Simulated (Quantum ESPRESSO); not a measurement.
# Carriers in Zn3CdTe4 (ordered alloy, x = 0.75, cubic ordering, run in its primitive cell, cell built by hand), part 3 of 7

Aim: where do the bands of Zn3CdTe4 (ordered alloy, x = 0.75, cubic ordering, run in its primitive cell, cell built by hand) have their extrema, how heavy are electrons and holes, and what Seebeck coefficient follows?

Quantum ESPRESSO 7.5; DFT PBEsol, scalar-relativistic, plane waves, GBRV ultrasoft pseudopotentials.

So far, gap on the ground-state mesh (eV): step 2 (a first look on a coarse mesh) 0.974; step 3 (relaxing cell and atoms, occupations fixed, SCF threshold …) 1.02. The relaxed cell has a = 6.176 Å (conventional setting).

The structure was built from a prototype and need not be the compound's stable phase.

### 4. Ground state

The self-consistent density of the unstrained cell, on which its band runs build.

File scf.in:

```
&control
   calculation = 'scf'
   prefix = 'x'
   outdir = './tmp'
   pseudo_dir = './pseudo'
   tprnfor = .true.
   tstress = .true.
/
&system
   ibrav = 0
   nat = 8
   ntyp = 3
   ecutwfc = 45.0
   ecutrho = 270.0
   occupations = 'fixed'
   nbnd = 50
/
&electrons
   conv_thr = 1.0d-12
   mixing_beta = 0.7
   electron_maxstep = 100
/
ATOMIC_SPECIES
 Zn     65.3800  Zn.upf
 Cd    112.4140  Cd.upf
 Te    127.6000  Te.upf
CELL_PARAMETERS angstrom
     6.175760718    0.000000000    0.000000000
     0.000000000    6.175760718    0.000000000
     0.000000000    0.000000000    6.175760718
ATOMIC_POSITIONS crystal
 Zn     0.000000000   0.000000000   0.500000000
 Zn     0.000000000   0.500000000   0.000000000
 Zn     0.500000000   0.000000000   0.000000000
 Cd     0.500000000   0.500000000   0.500000000
 Te     0.240331761   0.240331761   0.759668239
 Te     0.240331761   0.759668239   0.240331761
 Te     0.759668239   0.240331761   0.240331761
 Te     0.759668239   0.759668239   0.759668239
K_POINTS automatic
 4 4 4 0 0 0
```

Launch:

```
$ OMP_NUM_THREADS=1 mpirun -n 4 pw.x -nk 4 -in scf.in > scf.out
```

What it wrote:

```text
[banner, memory and clock lines left out]
Program PWSCF v.7.5

     Message from routine setup:
     using ibrav=0 with symmetry is DISCOURAGED, use correct ibrav instead

     G-vector sticks info

     bravais-lattice index     =            0
     lattice parameter (alat)  =      11.6705  a.u.
     unit-cell volume          =    1589.5273 (a.u.)^3
     number of atoms/cell      =            8
     number of atomic types    =            3
     number of electrons       =        96.00
     number of Kohn-Sham states=           50
     kinetic-energy cutoff     =      45.0000  Ry
     charge density cutoff     =     270.0000  Ry
     scf convergence threshold =      1.0E-12
     mixing beta               =       0.7000
     number of iterations used =            8  plain     mixing
     Exchange-correlation= SLA  PW   PSX  PSC
                           (   1   4  10   8   0   0   0)

     celldm(1)=  11.670496  celldm(2)=   0.000000  celldm(3)=   0.000000
     celldm(4)=   0.000000  celldm(5)=   0.000000  celldm(6)=   0.000000

     crystal axes: (cart. coord. in units of alat)
               a(1) = (   1.000000   0.000000   0.000000 )
               a(2) = (   0.000000   1.000000   0.000000 )
               a(3) = (   0.000000   0.000000   1.000000 )

     reciprocal axes: (cart. coord. in units 2 pi/alat)
               b(1) = (  1.000000  0.000000  0.000000 )
               b(2) = (  0.000000  1.000000  0.000000 )
               b(3) = (  0.000000  0.000000  1.000000 )

     PseudoPot. # 1 for Zn read from file:
     ./pseudo/Zn.upf
     Pseudo is Ultrasoft, Zval = 20.0
     Using radial grid of  943 points,  6 beta functions with:
                l(1) =   0
                l(2) =   0
                l(3) =   1
                l(4) =   1
                l(5) =   2
                l(6) =   2
     Q(r) pseudized with  8 coefficients,  rinner =    1.100   1.100   1.100
                                                       1.100   1.100

     PseudoPot. # 2 for Cd read from file:
     ./pseudo/Cd.upf
     Pseudo is Ultrasoft + core correction, Zval = 12.0
     Using radial grid of  889 points,  6 beta functions with:
                l(1) =   0
                l(2) =   0
                l(3) =   1
                l(4) =   1
                l(5) =   2
                l(6) =   2
     Q(r) pseudized with  6 coefficients,  rinner =    1.000   1.000   1.000
                                                       1.000   1.000

     PseudoPot. # 3 for Te read from file:
     ./pseudo/Te.upf
     Pseudo is Ultrasoft + core correction, Zval =  6.0
     Using radial grid of  891 points,  5 beta functions with:
                l(1) =   0
                l(2) =   0
                l(3) =   1
                l(4) =   1
                l(5) =   2
     Q(r) pseudized with  6 coefficients,  rinner =    1.800   1.800   1.800
                                                       1.800   1.800

     atomic species   valence    mass     pseudopotential
     Zn               20.00    65.38000     Zn( 1.00)
     Cd               12.00   112.41400     Cd( 1.00)
     Te                6.00   127.60000     Te( 1.00)

     24 Sym. Ops. (no inversion) found

   Cartesian axes

     site n.     atom                  positions (alat units)
         1        Zn     tau(   1) = (   0.0000000   0.0000000   0.5000000  )
         2        Zn     tau(   2) = (   0.0000000   0.5000000   0.0000000  )
         3        Zn     tau(   3) = (   0.5000000   0.0000000   0.0000000  )
         4        Cd     tau(   4) = (   0.5000000   0.5000000   0.5000000  )
         5        Te     tau(   5) = (   0.2403318   0.2403318   0.7596682  )
         6        Te     tau(   6) = (   0.2403318   0.7596682   0.2403318  )
         7        Te     tau(   7) = (   0.7596682   0.2403318   0.2403318  )
         8        Te     tau(   8) = (   0.7596682   0.7596682   0.7596682  )

     number of k points=    10
                       cart. coord. in units 2pi/alat
        k(    1) = (   0.0000000   0.0000000   0.0000000), wk =   0.0312500
        k(    2) = (   0.0000000   0.0000000   0.2500000), wk =   0.1875000
        k(    3) = (   0.0000000   0.0000000  -0.5000000), wk =   0.0937500
        k(    4) = (   0.0000000   0.2500000   0.2500000), wk =   0.3750000
        k(    5) = (   0.0000000   0.2500000  -0.5000000), wk =   0.3750000
        k(    6) = (   0.0000000  -0.5000000  -0.5000000), wk =   0.0937500
        k(    7) = (   0.2500000   0.2500000   0.2500000), wk =   0.2500000
        k(    8) = (   0.2500000   0.2500000  -0.5000000), wk =   0.3750000
        k(    9) = (   0.2500000  -0.5000000  -0.5000000), wk =   0.1875000
        k(   10) = (  -0.5000000  -0.5000000  -0.5000000), wk =   0.0312500

     Dense  grid:   119177 G-vectors     FFT dimensions: (  64,  64,  64)

     Smooth grid:    64589 G-vectors     FFT dimensions: (  50,  50,  50)

     Initial potential from superposition of free atoms

     starting charge      95.4988, renormalised to      96.0000

     negative rho (up, down):  2.112E-02 0.000E+00
     Starting wfcs are   64 randomized atomic wfcs

     per-process dynamical memory:    98.8 Mb

     Self-consistent Calculation

     iteration #  1     ecut=    45.00 Ry     beta= 0.70
     Davidson diagonalization with overlap
     ethr =  1.00E-02,  avg # of iterations =  2.0

     negative rho (up, down):  2.200E-02 0.000E+00

     total energy              =   -1603.49071106 Ry
     estimated scf accuracy    <       1.08547612 Ry

     iteration #  2     ecut=    45.00 Ry     beta= 0.70
     Davidson diagonalization with overlap
     ethr =  1.13E-03,  avg # of iterations =  3.3

     negative rho (up, down):  2.165E-02 0.000E+00

     total energy              =   -1603.82580514 Ry
     estimated scf accuracy    <       2.12478136 Ry

     iteration #  3     ecut=    45.00 Ry     beta= 0.70
     Davidson diagonalization with overlap
     ethr =  1.13E-03,  avg # of iterations =  2.0

     negative rho (up, down):  2.177E-02 0.000E+00

     total energy              =   -1604.15411345 Ry
     estimated scf accuracy    <       0.03642034 Ry

     iteration #  4     ecut=    45.00 Ry     beta= 0.70
     Davidson diagonalization with overlap
     ethr =  3.79E-05,  avg # of iterations =  5.4

     negative rho (up, down):  2.177E-02 0.000E+00

     total energy              =   -1604.17145614 Ry
     estimated scf accuracy    <       0.00650963 Ry

     iteration #  5     ecut=    45.00 Ry     beta= 0.70
     Davidson diagonalization with overlap
     ethr =  6.78E-06,  avg # of iterations =  4.0

     negative rho (up, down):  2.181E-02 0.000E+00

     total energy              =   -1604.17194256 Ry
     estimated scf accuracy    <       0.00091484 Ry

     iteration #  6     ecut=    45.00 Ry     beta= 0.70
     Davidson diagonalization with overlap
     ethr =  9.53E-07,  avg # of iterations =  6.2

     negative rho (up, down):  2.183E-02 0.000E+00

     total energy              =   -1604.17206371 Ry
     estimated scf accuracy    <       0.00012416 Ry

     iteration #  7     ecut=    45.00 Ry     beta= 0.70
     Davidson diagonalization with overlap
     ethr =  1.29E-07,  avg # of iterations =  3.3

     negative rho (up, down):  2.186E-02 0.000E+00

     total energy              =   -1604.17208846 Ry
     estimated scf accuracy    <       0.00001268 Ry

     iteration #  8     ecut=    45.00 Ry     beta= 0.70
     Davidson diagonalization with overlap
     ethr =  1.32E-08,  avg # of iterations =  4.3

     negative rho (up, down):  2.187E-02 0.000E+00

     total energy              =   -1604.17209357 Ry
     estimated scf accuracy    <       0.00000035 Ry

     iteration #  9     ecut=    45.00 Ry     beta= 0.70
     Davidson diagonalization with overlap
     ethr =  3.63E-10,  avg # of iterations =  5.6

     negative rho (up, down):  2.187E-02 0.000E+00

     total energy              =   -1604.17209376 Ry
     estimated scf accuracy    <       0.00000024 Ry

     iteration # 10     ecut=    45.00 Ry     beta= 0.70
     Davidson diagonalization with overlap
     ethr =  2.51E-10,  avg # of iterations =  2.0

     negative rho (up, down):  2.187E-02 0.000E+00

     total energy              =   -1604.17209380 Ry
     estimated scf accuracy    <          3.4E-09 Ry

     iteration # 11     ecut=    45.00 Ry     beta= 0.70
     Davidson diagonalization with overlap
     ethr =  3.51E-12,  avg # of iterations =  6.7

     negative rho (up, down):  2.187E-02 0.000E+00

     total energy              =   -1604.17209380 Ry
     estimated scf accuracy    <          2.4E-10 Ry

     iteration # 12     ecut=    45.00 Ry     beta= 0.70
     Davidson diagonalization with overlap
     ethr =  2.49E-13,  avg # of iterations =  4.5

     negative rho (up, down):  2.187E-02 0.000E+00

     total energy              =   -1604.17209380 Ry
     estimated scf accuracy    <          2.9E-12 Ry

     iteration # 13     ecut=    45.00 Ry     beta= 0.70
     Davidson diagonalization with overlap
     ethr =  1.00E-13,  avg # of iterations =  1.4

     negative rho (up, down):  2.187E-02 0.000E+00

     End of self-consistent calculation

          k = 0.0000 0.0000 0.0000 (  8217 PWs)   bands (ev):

  -119.6119-119.6119-119.6119 -73.9387 -73.9387 -73.9387 -73.9385 -73.9385
   -73.9385 -73.9304 -73.9304 -73.9304  -5.9417  -4.9021  -4.9021  -4.9021
    -2.2812  -2.2812  -2.2582  -2.2582  -2.2582  -1.0475  -1.0475  -1.0475
    -1.0353  -0.9629  -0.9629  -0.9629  -0.9507  -0.9507  -0.8573  -0.8573
    -0.8428  -0.7119  -0.7119  -0.7119   0.7391   0.7391   1.1905   3.6263
     3.6263   3.6263   3.6828   3.6828   3.6828   5.7936   5.7936   5.7936
     6.8144   7.8292

          k = 0.0000 0.0000 0.2500 (  8121 PWs)   bands (ev):

  -119.6119-119.6118-119.6118 -73.9385 -73.9385 -73.9385 -73.9385 -73.9385
   -73.9385 -73.9303 -73.9303 -73.9303  -5.8150  -5.0721  -4.9013  -4.9013
    -2.3125  -2.2766  -2.2676  -2.2552  -2.2552  -1.0524  -1.0448  -1.0448
    -1.0012  -0.9816  -0.9816  -0.9764  -0.9644  -0.9195  -0.8710  -0.8575
    -0.8509  -0.8281  -0.6791  -0.6791   0.7814   1.0458   1.5858   3.2913
     3.3528   3.3998   3.3998   3.8983   3.8983   4.4544   5.3636   5.3636
     7.9906   8.1095

          k = 0.0000 0.0000-0.5000 (  8008 PWs)   bands (ev):

  -119.6118-119.6118-119.6118 -73.9385 -73.9384 -73.9384 -73.9384 -73.9384
   -73.9383 -73.9302 -73.9302 -73.9302  -5.5533  -5.3772  -4.9006  -4.9006
    -2.3529  -2.2721  -2.2632  -2.2522  -2.2522  -1.0378  -1.0363  -1.0363
    -1.0242  -1.0045  -1.0045  -0.9812  -0.9448  -0.8956  -0.8821  -0.8809
    -0.8756  -0.8570  -0.6465  -0.6465   0.8297   1.2085   2.7349   2.8639
     3.0520   3.1063   3.1934   3.1934   4.4068   4.4068   4.6768   4.6768
     8.3430   8.5343

          k = 0.0000 0.2500 0.2500 (  8142 PWs)   bands (ev):

  -119.6119-119.6119-119.6118 -73.9386 -73.9385 -73.9385 -73.9385 -73.9385
   -73.9385 -73.9303 -73.9303 -73.9303  -5.7001  -5.0604  -5.0317  -4.9212
[...]
8.1785   8.5080

          k = 0.0000 0.2500-0.5000 (  8098 PWs)   bands (ev):

  -119.6118-119.6118-119.6118 -73.9385 -73.9385 -73.9385 -73.9385 -73.9385
[...]
8.8691   9.1150

          k = 0.0000-0.5000-0.5000 (  8068 PWs)   bands (ev):

  -119.6118-119.6118-119.6118 -73.9385 -73.9385 -73.9385 -73.9385 -73.9385
[...]
8.7431   8.7432

          k = 0.2500 0.2500 0.2500 (  8129 PWs)   bands (ev):

  -119.6119-119.6119-119.6118 -73.9385 -73.9385 -73.9385 -73.9385 -73.9385
[...]
7.7639   8.5358

          k = 0.2500 0.2500-0.5000 (  8068 PWs)   bands (ev):

  -119.6118-119.6118-119.6118 -73.9385 -73.9385 -73.9385 -73.9385 -73.9385
[...]
8.2805   8.4865

          k = 0.2500-0.5000-0.5000 (  8096 PWs)   bands (ev):

  -119.6118-119.6118-119.6118 -73.9385 -73.9385 -73.9385 -73.9385 -73.9385
[...]
-1.0101  -1.0048  -0.8988  -0.8988  -0.8957  -0.8745  -0.8745  -0.8699
    -0.8573  -0.8309  -0.8309  -0.7551   1.0106   1.0385   1.0385   1.2971
     3.8493   4.1058   4.1058   4.2412   4.6513   4.9011   5.0145   5.0145
     8.1956   8.1956

          k =-0.5000-0.5000-0.5000 (  8144 PWs)   bands (ev):

  -119.6119-119.6119-119.6119 -73.9385 -73.9385 -73.9385 -73.9385 -73.9385
   -73.9385 -73.9303 -73.9303 -73.9303  -5.1913  -5.1913  -5.1913  -5.1053
    -2.2665  -2.2665  -2.2665  -2.2569  -2.2569  -1.0591  -1.0591  -1.0591
    -1.0056  -1.0056  -0.8873  -0.8873  -0.8873  -0.8628  -0.8628  -0.8628
    -0.7913  -0.7913  -0.7913  -0.7294   0.6789   0.6789   0.6789   0.8899
     4.7113   4.7113   4.8733   4.8733   4.8733   5.0879   5.0879   5.0879
     7.4304   7.4304

     highest occupied, lowest unoccupied level (ev):     5.7936    6.8144

!    total energy              =   -1604.17209380 Ry
     estimated scf accuracy    <          1.9E-13 Ry

     The total energy is the sum of the following terms:
     one-electron contribution =   -1557.02173673 Ry
     hartree contribution      =     806.48571937 Ry
     xc contribution           =    -221.70271488 Ry
     ewald contribution        =    -631.93336156 Ry

     convergence has been achieved in  13 iterations

     negative rho (up, down):  2.187E-02 0.000E+00

     Forces acting on atoms (cartesian axes, Ry/au):

     atom    1 type  1   force =     0.00000000    0.00000000    0.00000000
     atom    2 type  1   force =     0.00000000    0.00000000    0.00000000
     atom    3 type  1   force =     0.00000000    0.00000000    0.00000000
     atom    4 type  2   force =     0.00000000    0.00000000    0.00000000
     atom    5 type  3   force =     0.00000150    0.00000150   -0.00000150
     atom    6 type  3   force =     0.00000150   -0.00000150    0.00000150
     atom    7 type  3   force =    -0.00000150    0.00000150    0.00000150
     atom    8 type  3   force =    -0.00000150   -0.00000150   -0.00000150

     Total force =     0.000005     Total SCF correction =     0.000000

     Computing stress (Cartesian axis) and pressure

     negative rho (up, down):  2.187E-02 0.000E+00
          total   stress  (Ry/bohr**3)                   (kbar)     P=        0.10
   0.00000071   0.00000000   0.00000000            0.10        0.00        0.00
   0.00000000   0.00000071   0.00000000            0.00        0.10        0.00
   0.00000000   0.00000000   0.00000071            0.00        0.00        0.10

     XML data file, charge density, pseudopotentials, collected wavefunctions
```

The job ended after 50 s (4 MPI ranks of Arm Neoverse V1, shared host; peak memory 0.25 GiB; 3.3 min of CPU time).

This step gave:

```
pressure : 0.01 GPa
```

At this level the gap is 1.02 eV on the k-mesh of the self-consistent run, which can miss the band edges.

(Continued in part 4 of 7.)

[Launcher and loader lines and one remark on files are left out of these logs.]

[Logs are printed without paths, hosts, clocks, repeated set-up lines and the standing remarks that a program may print on its own settings, such as how far it seeks lower states.]

[Hosts, paths, dates, database ids (printed as entryN), source tags and the programs' standing remarks are cut or masked in the printed files.]
